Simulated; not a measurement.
## MgI2 (model structure): what the settings do to the optical spectrum

Settings are changed, step by step, from a base run on MgI2 (model structure). The structure is a model built here, which may or may not match a known phase.

Program: an electronic-structure code. Level of theory: DFT, PBE, plane-wave PAW, default files, scalar-relativistic, independent-particle optical response without local fields. Results are calculated unless marked as measured.

## 1. The structure

The cell holds 6 atoms: 4 I and 2 Mg. Its edges and angles: a = 4.140 Å, b = 4.140 Å, c = 43.760 Å, α = 90.0°, β = 90.0°, γ = 120.0°. A layer of MgI2 put 3.1 Å above a layer of MgI2 on their mean lattice constant, shifted by (0.333, 0.667). Vacuum lies along c. The height across the vacuum is the one that the program set for its solve, not the one typed.

## 2. Relaxation

The structure was built or cut out here, so it is relaxed before any spectrum is computed.

This step: DFT, PBE, plane-wave PAW, default files, scalar-relativistic, relaxation.

Contents of input.yaml:

```yaml
crystal:
  lattice:
    - [4.14, 0.0, 0.0]
    - [-2.07, 3.58534517, 0.0]
    - [0.0, 0.0, 25.98000029]
  atoms:
    - { symbol: I, position: [0.0, 0.0, 0.44033872] }
    - { symbol: I, position: [0.66666667, 0.33333333, 0.30792917] }
    - { symbol: I, position: [0.33333333, 0.66666667, 0.69207083] }
    - { symbol: I, position: [0.0, 0.0, 0.55966128] }
    - { symbol: Mg, position: [0.33333333, 0.66666667, 0.37413395] }
    - { symbol: Mg, position: [0.66666666, 0.33333334, 0.62586605] }
  periodic: [true, true, false]
kpoints:
  mp_grid: { grid: [8, 8, 1] }
scf:
  occupations: { method: fermi_dirac, width: 0.05 }
hamiltonian:
  xc: pbe
  pseudopotentials: { kind: paw }
  dispersion: d3bj
output:
  forces: true
  stress: true
relax:
  f_tol: 0.02
  max_steps: 50
  cell: {}
```

The run is started by

```bash
$ dft run input.yaml --threads 4 --pin off --max-ram 8192MiB --backend cpu --events-out ev --progress --plain --runs-dir out
```

Numbers of over 12 decimals in the logs are rounded to 6 here.

The program printed:

```text
[...]
- [-2.063472, 3.574038, 0]
    - [0, 0, 43.760001]
  atoms:
    - { symbol: I, position: [-5.569234854616916e-17, -3.206613833444114e-17, 0.249607] }
    - { symbol: I, position: [0.666667, 0.333333, 0.172780] }
    - { symbol: I, position: [0.333333, 0.666667, 0.420913] }
    - { symbol: I, position: [-1.8322519486447733e-17, -2.1389044317377868e-17, 0.344086] }
    - { symbol: Mg, position: [0.333333, 0.666667, 0.211202] }
    - { symbol: Mg, position: [0.666667, 0.333333, 0.382491] }
[key lines of the parts left out:]
SCF converged after 6 iterations
Free energy (F): -33907.145744 eV
Fermi energy:    -4.531851 eV
P = ½ c Tr σ = -0.0249 N/m
```

Wall time 26 s (4 threads of Arm Neoverse V2, shared host); peak memory 1.2 GiB; 98 s of CPU time.

With the open boundary the program solves in a cell lengthened to 43.8 Å along the normal; volumes below are of that cell.

The steps of the relaxation:

```tsv
step	energy less that of the first step (eV)	largest force component (eV/Å)	volume (Å³)
1	0.0000	2.0193	649.54
2	-0.4134	0.3258	650.10
3	-0.5357	0.2920	643.77
4	-0.5807	0.2182	641.87
5	-0.6077	0.0168	645.60
6	-0.6080	0.0055	645.45
7*	-0.6079	0.0055	645.45
```

Relaxation steps marked * repeat the geometry before them on a plane-wave basis chosen anew for their cell, so energy and pressure can jump there.

The run keeps the 12 symmetry operations that it works with, so distortions that break them were not tested.

```tsv
cell as run	before	after	change
a (Å)	4.140	4.127	-0.3 %
b (Å)	4.140	4.127	-0.3 %
```

The atoms that moved most (Å, along periodic axes as changes of fractional coordinates times the final cell, across vacuum about the mean position):

```tsv
atom	dx	dy	dz	length
I4	0.000	0.000	0.517	0.517
I1	0.000	0.000	-0.517	0.517
Mg5	0.000	0.000	-0.478	0.478
Mg6	0.000	0.000	0.478	0.478
I2	0.000	0.000	-0.439	0.439
I3	0.000	0.000	0.439	0.439
```

The relaxation ends with a largest force component of 0.0055 eV/Å.

## 3. Spectrum

The spectrum is a sum over vertical transitions between filled and empty bands at the fixed density, so many empty bands are needed.

This step: DFT, PBE, plane-wave PAW, default files, scalar-relativistic, independent-particle optical response without local fields.

Contents of input.yaml:

```yaml
crystal:
  lattice:
    - [4.1269432522, 0.0, 0.0]
    - [-2.0634716261, 3.5740376963, 0.0]
    - [0.0, 0.0, 25.86]
  atoms:
    - { symbol: I, position: [0.0, 0.0, 0.4200615671] }
    - { symbol: I, position: [0.6666666667, 0.3333333333, 0.2900562217] }
    - { symbol: I, position: [0.3333333333, 0.6666666667, 0.7099437783] }
    - { symbol: I, position: [0.0, 0.0, 0.5799384329] }
    - { symbol: Mg, position: [0.3333333333, 0.6666666667, 0.3550735191] }
    - { symbol: Mg, position: [0.6666666667, 0.3333333333, 0.6449264809] }
kpoints:
  mp_grid: { grid: [8, 8, 1] }
scf:
  occupations: { method: fixed }
hamiltonian:
  xc: pbe
  pseudopotentials: { kind: paw }
output:
  optics:
    e_range: [0, 10]
    de: 0.05
    sigma: 0.1
    nscf_kmesh: { grid: [12, 12, 1] }
    bands: { spectra_wanted_up_to: 10 }
```

The program printed:

```text
[...]
Crystal: 6 atoms, lattice volume = 381.431 Å³
Basis set: ecut = 420 eV, 7371 PW (Γ)
Bands: 53, of which v1, the nominal top of the filled ones, is band 44 counted from 1 (43 counted from 0)
[...]
k-points: 10 of 64
[...]
SCF 1 converged in 9 iterations: F = -33905.582380 eV  dr2 = 5.72e-12
[...]
SCF converged after 9 iterations
Free energy (F): -33905.582380 eV
[...]
Fermi energy:    -0.310047 eV
[...]
(head of the table of spectra)
# eps_inf(xx yy zz) = 3.097365 3.097365 2.898302
# eps_inf_bands = all
# eps_inf_summed_bands(xx yy zz) = 3.037325 3.037325 2.838101
# eps_inf_completed(xx yy zz) = 3.097365 3.097365 2.898302
# k_sum = mesh_cells
# eps2_relative_error = 0.0013
# eps_inf_relative_error = 0.0043
# f_sum_n_eff(xx yy zz) = 33.461207 33.461207 33.471005 of n_electrons = 88.000000
# f_sum_n_eff_momentum_only(xx yy zz) = 26.920334 26.920334 26.878715
# n_bands = 90
# n_bands_set_by = photon_energy
# valid_up_to_ev = 15.084744
# evaluated_top_ev = 92.050000
# all_electron_strengths = true
# band_completion = completed
# lanczos_steps = 8
# wanted_up_to_ev = 10.000000
# change_inside_cells = 0.0007 (estimated)
```

Wall time 56 s (4 threads); peak memory 1.5 GiB.

Numbers from this step:

- static polarisability along x: 4.316 Å
- onset (0.5 % absorbance, or the direct gap if higher): 3.954 eV
- strongest absorbance peak: 7.439 eV
- peak absorbance: 32.69 %
- least direct gap on the mesh: 3.954 eV
- bands summed: 90
- spectra valid up to: 15.08 eV
- program's estimate of the k-sum error in Im epsilon: 0.13 %
- electrons in the f-sum: 33.46

The absorbance of the free sheet, E ∥ x or y by photon energy; read off at these points:

```tsv
photon energy (eV)	absorbance of the free sheet, E ∥ x or y (%)
3.750	9.9e-4
4.000	1.49
4.250	2.94
4.500	5.44
4.750	10.4
5.000	18.9
5.250	24.1
5.400	26.8
5.500	25.1
5.750	24.6
6.000	27.4
6.250	25.6
6.500	28.1
6.750	29.9
6.950	32.3
7.000	32.1
7.250	28.4
7.450	32.7
7.500	32.0
7.750	28.6
8.000	27.6
8.250	25.7
8.500	19.7
8.750	17.5
9.000	14.6
9.250	12.2
9.500	11.5
9.750	13.3
10.000	13.0
```

The most distinct maxima of the absorbance of the free sheet, E ∥ x or y lie at 5.40, 6.95 and 7.45 eV, the highest at 7.45 eV. 

## 4. Line width, 0.03 eV

The broadening is typed; it stands in for lifetimes and for the finite mesh, and it sets peak heights.

Edit input.yaml of step 3 so:

```diff
@@ -23,3 +23,3 @@
     de: 0.05
-    sigma: 0.1
+    sigma: 0.03
     nscf_kmesh: { grid: [12, 12, 1] }
```

The program printed:

```text
[...]
Crystal: 6 atoms, lattice volume = 381.431 Å³
Basis set: ecut = 420 eV, 7371 PW (Γ)
Bands: 53, of which v1, the nominal top of the filled ones, is band 44 counted from 1 (43 counted from 0)
[...]
k-points: 10 of 64
[...]
SCF 1 converged in 9 iterations: F = -33905.582380 eV  dr2 = 5.72e-12
[...]
SCF converged after 9 iterations
Free energy (F): -33905.582380 eV
[...]
Fermi energy:    -0.310047 eV
[...]
(head of the table of spectra)
# eps_inf(xx yy zz) = 3.097243 3.097243 2.898224
# eps_inf_bands = all
# eps_inf_summed_bands(xx yy zz) = 3.035619 3.035619 2.836743
# eps_inf_completed(xx yy zz) = 3.097243 3.097243 2.898224
# k_sum = mesh_cells
# eps2_relative_error = 0.0010
# eps_inf_relative_error = 0.0041
# f_sum_n_eff(xx yy zz) = 33.255046 33.255046 33.288750 of n_electrons = 88.000000
# f_sum_n_eff_momentum_only(xx yy zz) = 26.827429 26.827429 26.803695
# n_bands = 89
# n_bands_set_by = photon_energy
# valid_up_to_ev = 15.217085
# evaluated_top_ev = 91.350000
# all_electron_strengths = true
# band_completion = completed
# lanczos_steps = 9
# wanted_up_to_ev = 10.000000
# change_inside_cells = 0.0007 (estimated)
```

It took 59 s on 4 threads; peak memory 1.5 GiB; 3.7 min of CPU time.

Read-outs, printed or worked out from the files:

| Item | Value |
| --- | --- |
| onset (0.5 % absorbance, or the direct gap if higher) | 3.961 eV |
| strongest absorbance peak | 7.444 eV |
| peak absorbance | 33.87 % |
| bands summed | 89 |
| spectra valid up to | 15.22 eV |
| program's estimate of the k-sum error in Im epsilon | 0.1 % |
| electrons in the f-sum | 33.26 |

The absorbance of the free sheet has structure finer than the step of the table below, so its rows give means over 0.5 eV, whole bins alone (the curve runs from 0 to 10 eV). Peaks (eV: height): base run 5.40: 26.8, 6.95: 32.3, 7.45: 32.7; line width, 0.03 eV 5.35: 27.7, 5.95: 29.9, 6.95: 33.7, 7.45: 33.9.

The runs together. The absorbance of the free sheet by photon energy; means over each step:

```tsv
photon energy (eV)	base run (%)	line width, 0.03 eV (%)
3.5	5.6e-5	0
4.0	1.39	1.37
4.5	5.66	5.44
5.0	18.1	18.1
5.5	24.7	24.7
6.0	26.0	26.0
6.5	28.1	28.2
7.0	30.7	30.6
7.5	30.3	30.3
8.0	27.4	27.5
8.5	20.3	20.1
9.0	14.7	14.7
9.5	12.0	11.9
```

The static polarisability stays at 4.32 Å, the least direct gap stays at 3.95 eV, the onset hardly moves (3.954 to 3.961 eV) and the strongest peak stays at 7.44 eV, at about the same cost.

## 5. Sum at the mesh points, 10×10×1

Without k·p interpolation the sum runs over the mesh points alone, as most programs do it; it is cheaper and noisier.

Edit input.yaml of step 4 so:

```diff
@@ -23,4 +23,5 @@
     de: 0.05
-    sigma: 0.03
-    nscf_kmesh: { grid: [12, 12, 1] }
+    sigma: 0.1
+    nscf_kmesh: { grid: [10, 10, 1] }
+    kdotp_interpolation: "off"
     bands: { spectra_wanted_up_to: 10 }
```

The program printed:

```text
[...]
Crystal: 6 atoms, lattice volume = 381.431 Å³
Basis set: ecut = 420 eV, 7371 PW (Γ)
Bands: 53, of which v1, the nominal top of the filled ones, is band 44 counted from 1 (43 counted from 0)
[...]
k-points: 10 of 64
[...]
SCF 1 converged in 9 iterations: F = -33905.582380 eV  dr2 = 5.72e-12
[...]
SCF converged after 9 iterations
Free energy (F): -33905.582380 eV
[...]
Fermi energy:    -0.310047 eV
[...]
(head of the table of spectra)
# eps_inf(xx yy zz) = 3.097902 3.097902 2.898117
# eps_inf_bands = all
# eps_inf_summed_bands(xx yy zz) = 3.038030 3.038030 2.837912
# eps_inf_completed(xx yy zz) = 3.097902 3.097902 2.898117
# k_sum = mesh_points (output.optics.kdotp_interpolation: off)
# eps_inf_relative_error = 0.0028
# f_sum_n_eff(xx yy zz) = 33.489726 33.489726 33.466842 of n_electrons = 88.000000
# f_sum_n_eff_momentum_only(xx yy zz) = 26.941533 26.941533 26.871716
# n_bands = 90
# n_bands_set_by = photon_energy
# valid_up_to_ev = 15.098874
# evaluated_top_ev = 91.700000
# all_electron_strengths = true
# band_completion = completed
# lanczos_steps = 8
# wanted_up_to_ev = 10.000000
```

The job ended after 19 s (4 threads; peak memory 1.1 GiB; 73 s of CPU time).

This step gave:

| Item | Value |
| --- | --- |
| static polarisability along x | 4.317 Å |
| bands summed | 90 |
| spectra valid up to | 15.10 eV |
| electrons in the f-sum | 33.49 |

The sum runs over mesh points 0.18 Å⁻¹ apart with no interpolation, so peaks are partly noise of the mesh and static values carry its error.

The absorbance of the free sheet has structure finer than the step of the table below, so its rows give means over 0.25 eV, whole bins alone (the curve runs from 0 to 10 eV). Peaks (eV: height): base run 5.400: 26.8, 6.950: 32.3, 7.450: 32.7; sum at the mesh points, 10×10×1 4.350: 6.98, 5.500: 28.6, 5.750: 27.7, 7.450: 35.0, 8.050: 27.9.

The runs together. Absorbance of the free sheet against photon energy; means over each step:

```tsv
photon energy (eV)	base run (%)	sum at the mesh points, 10×10×1 (%)
3.50	0	0
3.75	0.0264	0.131
4.00	1.41	1.64
4.25	3.21	3.09
4.50	5.44	4.12
4.75	10.6	12.8
5.00	18.5	17.1
5.25	23.9	23.5
5.50	24.8	26.1
5.75	24.3	25.4
6.00	26.6	21.4
6.25	25.9	27.8
6.50	28.2	30.1
6.75	30.2	30.4
7.00	31.6	30.1
7.25	29.6	30.3
7.50	31.3	32.2
7.75	28.2	25.8
8.00	27.4	26.1
8.25	25.3	26.1
8.50	19.8	20.4
8.75	17.3	18.2
9.00	14.7	15.1
9.25	12.4	12.7
9.50	11.6	11.1
9.75	13.1	11.7
```

The static polarisability stays at 4.32 Å and the least direct gap stays at 3.95 eV, in 34 % of the base run's time.

## 6. The ladder

Times are for 4 threads of Arm Neoverse V2, shared host. The runs compared:

```tsv
no.	run	static polarisability along x (Å)	least direct gap on the mesh (eV)	time	memory (GiB)
1	spectrum	4.316	3.954	56 s	1.5
2	line width, 0.03 eV	4.316	3.954	59 s	1.5
3	sum at the mesh points, 10×10×1 (k not converged)	4.317	3.954	19 s	1.1
```

## 7. Results

```json
{
  "static polarisability along x": "4.32 Å",
  "onset (0.5 % absorbance, or the direct gap if higher)": "3.95 eV",
  "strongest absorbance peak": "7.44 eV",
  "peak absorbance": "32.7 %"
}
```

In words: The static polarisability changes by under 1 % in “sum at the mesh points, 10×10×1” and “line width, 0.03 eV”. In the base run the highest peak of the absorbance is 32.7 % of normally incident light, at 7.44 eV (E ∥ x, up to 10 eV). Excitons and phonon-assisted transitions are missing, and so are local fields; PBE gaps are as a rule too small, which pulls the onset down and the polarisability up. In the base run ε includes the program's bounded estimate of what the bands above those summed add. Spin-orbit coupling is left out although heavy atoms are present. In the base run the cell is 25.9 Å high, and the in-plane polarisability is (ε − 1) times that height over 4π; a run in another cell uses its own height.

[Logs are printed without paths, hosts, clocks, repeated set-up lines and the standing remarks that a program may print on its own settings, such as how far it seeks lower states.]

[Hosts, paths, dates, database ids (printed as entryN), source tags and the programs' standing remarks are cut or masked in the printed files.]
